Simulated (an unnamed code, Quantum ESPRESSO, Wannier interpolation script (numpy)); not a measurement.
# 1 ML Cr on Ta(110), 1 substrate layers: anomalous Hall and Nernst conductivities from Wannier functions, part 3 of 3

How large a transverse current does the Berry curvature of 1 ML Cr on Ta(110), 1 substrate layers drive, and how does it follow the filling?

unnamed code; PBE, plane waves, spinors with spin–orbit coupling; Wannier interpolation.

So far, Hall conductivity along the spin axis (e²/h): step 5 (a second gauge) -0.886.

## 6. A changed input

Level of this step: Wannier interpolation of PBE plane-wave DFT on spinors with spin-orbit coupling, norm-conserving fully relativistic potentials; rigid bands, intrinsic parts; majority spin along the axis (Wannier interpolation script (numpy)).

One choice of the model is changed to see whether the results hang on it: neither subspace iterations nor spread descent (projections alone).

Input file berry.in:

```
seed = w
model = projections
fermi_energy = 1.74164
temperature = 100
threads = 2
electrons = 11
moments = 0.000 -0.000 -0.190  -0.000 0.000 2.937
meshes = 45 45 1  95 95 1
reduce_mesh = true
outer_window = -5.02 39.67
frozen_window = -5.02 4.74
start = atomic
l_leaves_out = 2 5  # p shells of the metals
broadening = 0.1
spread_steps = 0
subspace_iterations = 0
bands_file = bands.tsv
path = 0 0 0  0.5 -0.5 0  0.62500005 -0.37499995 0  0.37499995 0.37499995 0  0 0 0  0.5 0 0
check_window = 1.5
```

Run with:

```console
$ python berry.py berry.in
```

The program printed:

```text
Wannier interpolation of Berry-phase quantities

 bands 185, functions 36, k-points 25 (5 5 1), neighbours 8
 states in the outer window: 143 to 168; frozen: 18 to 21
 subspace: Omega_I = 47.0770 A^2 [...]; least singular value of the projections 5.98e-02; [...]; share on the trial orbitals 0.9983
 total spread 76.3321 A^2
   n      centre (A)                     spread (A^2)
   1    0.0000    0.0000    6.7979     3.2302
   2    0.0000    0.0000    6.8015     3.2175
   3    0.0000    0.0000    6.1147     3.8629
   4    0.0000    0.0000    6.1313     3.8383
   5    0.0000    0.0000    6.8176     3.5738
   6    0.0000    0.0000    6.8187     3.5606
[...]
sums are averaged over 4 operations of the point group (2 with time reversal)
 Fermi level of the model for 11 electrons at 100 K: 1.7286 eV (-13 meV from the typed one)

 bands on the path within 1.5 eV of the Fermi level: miss against the run's own, r.m.s. 76.7 meV, largest 427 meV (1327 levels)
 model ready after 3 s

 anomalous Hall conductivity at the Fermi level (S/cm)
   mesh            T = 0: yz          zx          xy    |  T: yz          zx          xy       seconds   points summed
   45   45    1          0.0         0.0      -328.0  |         0.0         0.0      -320.1       2.3      2025
   95   95    1          0.0         0.0       397.0  |         0.0         0.0       -97.8       2.8      2500
 mesh 45 45 1: spin Hall z:xy x:yz y:zx    -129.3     -10.6      14.8; orbital    1079.7    -232.1     629.6; Nernst   0.000   0.000   0.926
 mesh 95 95 1: spin Hall z:xy x:yz y:zx    -138.4     -11.0      10.4; orbital    1110.3    -232.5     617.5; Nernst   0.000   0.000   0.750
 largest part removed by the averaging on the shifted mesh 45 45 1 (noise of model and mesh): ahc 1, shc 85, ohc 69

 at the Fermi level, T = 100 K: states below 11.001, density of states 3.285 /eV a cell
 anomalous Nernst conductivity yz zx xy (A/(m K)):     0.000     0.000     0.750
 plasma energies xx yy zz (eV):    2.431    2.555    0.000
 spin moment of the model (muB):    0.000    0.000    3.247
 orbital moment about the atoms (muB):   0.0000   0.0000  -0.0049
 spin Hall conductivity ((hbar/e) S/cm); rows current, columns field
   x         0.0        0.0        0.0
             0.0        0.0      -11.0
             0.0        6.6        0.0
   y         0.0        0.0        1.1
             0.0        0.0        0.0
            10.4        0.0        0.0
   z         0.0     -138.4        0.0
           169.4        0.0        0.0
             0.0        0.0        0.0
 orbital (atom-centred) Hall conductivity ((hbar/e) S/cm); rows current, columns field
   x         0.0        0.0        0.0
             0.0        0.0     -232.5
             0.0     -788.7        0.0
   y         0.0        0.0      261.1
             0.0        0.0        0.0
           617.5        0.0        0.0
   z         0.0     1110.3        0.0
          -558.0        0.0        0.0
             0.0        0.0        0.0
 Berry curvature dipole D_ab:   0.0000  -0.0173   0.0000   0.0293   0.0000   0.0000   0.0000   0.0000   0.0000

[...]
done after 8 s
```

Run time: 8.1 s. Hardware: 2 threads of Arm Neoverse V2, shared host; peak memory 0.55 GiB; 13 s of CPU time.

This step gave:

```yaml
gauge_invariant_spread: 47.08 Å²
miss_along_the_path_near_the_fermi_energy_r_m_s: 0.07670 eV
miss_along_the_path_near_the_fermi_energy_largest: 0.4266 eV
total_spread: 76.33 Å²
```

The miss along the path goes from 13 to 77 meV r.m.s. That is beyond the limits, so its sums don't count.

## 7. A changed input

One choice of the model is changed to see whether the results hang on it: a long subspace iteration.

berry.in: that of step 6 with these lines changed.

```diff
@@ -11,2 +11,3 @@
 frozen_window = -5.02 4.74
+spread_steps = 150
 start = atomic
@@ -14,4 +15,3 @@
 broadening = 0.1
-spread_steps = 0
-subspace_iterations = 0
+subspace_iterations = 120
 bands_file = bands.tsv
```

Run with:

```console
$ python berry.py berry.in
```

The program printed:

```text
Wannier interpolation of Berry-phase quantities

 bands 185, functions 36, k-points 25 (5 5 1), neighbours 8
 states in the outer window: 143 to 168; frozen: 18 to 21
 subspace: Omega_I = 32.7346 A^2 after 120 iterations; least singular value of the projections 5.75e-02; spread descent 150 steps; share on the trial orbitals 0.9410
 total spread 39.8530 A^2
   n      centre (A)                     spread (A^2)
   1    0.6529   -0.0725    7.4994     1.2728
   2   -0.0872    0.6006    7.4724     1.2764
   3    0.5095   -0.1985    6.2267     1.4184
   4   -0.1091    0.5599    6.1466     1.4310
   5   -0.5387   -0.1681    6.2410     1.4016
   6    0.5294   -0.0025    6.4672     1.3703
[...]
sums are averaged over 4 operations of the point group (2 with time reversal)
 Fermi level of the model for 11 electrons at 100 K: 1.7108 eV (-31 meV from the typed one)

 bands on the path within 1.5 eV of the Fermi level: miss against the run's own, r.m.s. 10.9 meV, largest 49 meV (1337 levels)
 model ready after 38 s

 anomalous Hall conductivity at the Fermi level (S/cm)
   mesh            T = 0: yz          zx          xy    |  T: yz          zx          xy       seconds   points summed
   45   45    1          0.0         0.0       -88.5  |         0.0         0.0      -163.0       2.3      2025
   95   95    1          0.0         0.0      -170.3  |         0.0         0.0      -206.0       2.8      2500
 mesh 45 45 1: spin Hall z:xy x:yz y:zx     -98.5     -13.7      -5.0; orbital    1327.9    -305.1     835.5; Nernst   0.000   0.000  -0.280
 mesh 95 95 1: spin Hall z:xy x:yz y:zx     -98.2     -13.5      -1.9; orbital    1331.2    -305.9     833.8; Nernst   0.000   0.000  -0.687
 largest part removed by the averaging on the shifted mesh 45 45 1 (noise of model and mesh): ahc 1, shc 12, ohc 29

 at the Fermi level, T = 100 K: states below 11.001, density of states 3.519 /eV a cell
 anomalous Nernst conductivity yz zx xy (A/(m K)):     0.000     0.000    -0.687
 plasma energies xx yy zz (eV):    1.960    2.173    0.000
 spin moment of the model (muB):    0.000    0.000    3.207
 orbital moment about the atoms (muB):   0.0000   0.0000   0.0019
 spin Hall conductivity ((hbar/e) S/cm); rows current, columns field
   x         0.0        0.0        0.0
             0.0        0.0      -13.5
             0.0       35.0        0.0
   y         0.0        0.0        1.8
             0.0        0.0        0.0
            -1.9        0.0        0.0
   z         0.0      -98.2        0.0
            66.2        0.0        0.0
             0.0        0.0        0.0
 orbital (atom-centred) Hall conductivity ((hbar/e) S/cm); rows current, columns field
   x         0.0        0.0        0.0
             0.0        0.0     -305.9
             0.0     -833.7        0.0
   y         0.0        0.0      275.0
             0.0        0.0        0.0
           833.8        0.0        0.0
   z         0.0     1331.2        0.0
          -607.4        0.0        0.0
             0.0        0.0        0.0
 Berry curvature dipole D_ab:   0.0000  -0.0031   0.0000   0.0046   0.0000   0.0000   0.0000   0.0000   0.0000

[...]
done after 43 s
```

Run time: 43 s. Hardware: 2 threads; peak memory 0.55 GiB; 49 s of CPU time.

This step gave:

- gauge-invariant spread: 32.73 Å²
- miss along the path near the Fermi energy, r.m.s.: 0.01093 eV
- miss along the path near the Fermi energy, largest: 0.04895 eV
- total spread: 39.85 Å²

On the same mesh the Hall value goes from -0.842 to -0.859 e²/h, a change of 2.0 %, so on this mesh it hardly hangs on this choice. The Nernst value goes from -1.9 to -1.1 nA/K.

## 8. Size in conductance quanta

The log gives -207.1 S/cm for a cell 16.15 Å high. A sheet's conductance is that value times the height: -207.1 S/cm × 16.15×10⁻⁸ cm = -3.345×10⁻⁵ S. One quantum is e²/h = 3.874×10⁻⁵ S, so the sheet carries -0.863 e²/h, whatever the vacuum.

## 9. Outcome

| Item | Value |
| --- | --- |
| state | ferromagnetic |
| anomalous Hall conductivity at 100 K, σ_xy | -0.863 e²/h |
| anomalous Nernst conductivity at 100 K | -2.0 nA/K, in doubt |
| spin Hall conductivity z:xy (spin:current,field) at 100 K | -0.416 (hbar/e) e²/h |
| Wannier functions | 36, miss along the path 13 meV r.m.s. near the Fermi energy |

What this shows: At 100 K the intrinsic Hall conductivity of the sheet is -0.863 e²/h. The spin Hall conductivity z:xy is -0.416 (hbar/e) e²/h. Within ±1.0 eV this spin Hall component is largest in size, about -1.9, with the Fermi energy shifted by 0.55 eV, and it changes sign in that range; away from zero shift the mesh wasn't checked. Two sets of Wannier functions give Hall values 5.0 % apart on the same mesh. In doubt: the Nernst value (on a common mesh another Wannier model of this state gives -1.11 against -1.9 for one component). A shift of the Fermi energy by ±0.1 eV moves the largest component between -2.17 and -0.465 e²/h, so doping, disorder or another functional can change it much. Leaving out the off-diagonal position elements (the tight-binding limit) moves the Hall vector by 1.4 %. The curvature is concentrated in small spots (up to 488 Å² on the map), which is why the sums need dense meshes. In the results only the spin Hall component with the spin along the moments is given; where spin–orbit splittings are small, it also hangs on the damping of close pairs (0.02 eV here). Only the intrinsic part is computed; wherever there are carriers, scattering adds side-jump and skew parts of either sign. The typed magnetic state was kept; it was not shown to be the lowest, and a real sample may order otherwise. The atoms were not relaxed.

[Logs and program files are shortened in this print: banners, set-up blocks, solver, clock and traceback lines can be left out without a mark of their own.]

[Logs are printed without paths, hosts, clocks, repeated set-up lines and the standing remarks that a program may print on its own settings, such as how far it seeks lower states.]

[Hosts, paths, dates, database ids (printed as entryN), source tags and the programs' standing remarks are cut or masked in the printed files.]

[Where a cell is said to come from a database of computed structures, the database is the Materials Project.]

[Lattice constants of own cells that a recipe calls measured were typed without a cited source.]

[This study's Quantum ESPRESSO runs used version 7.5.]
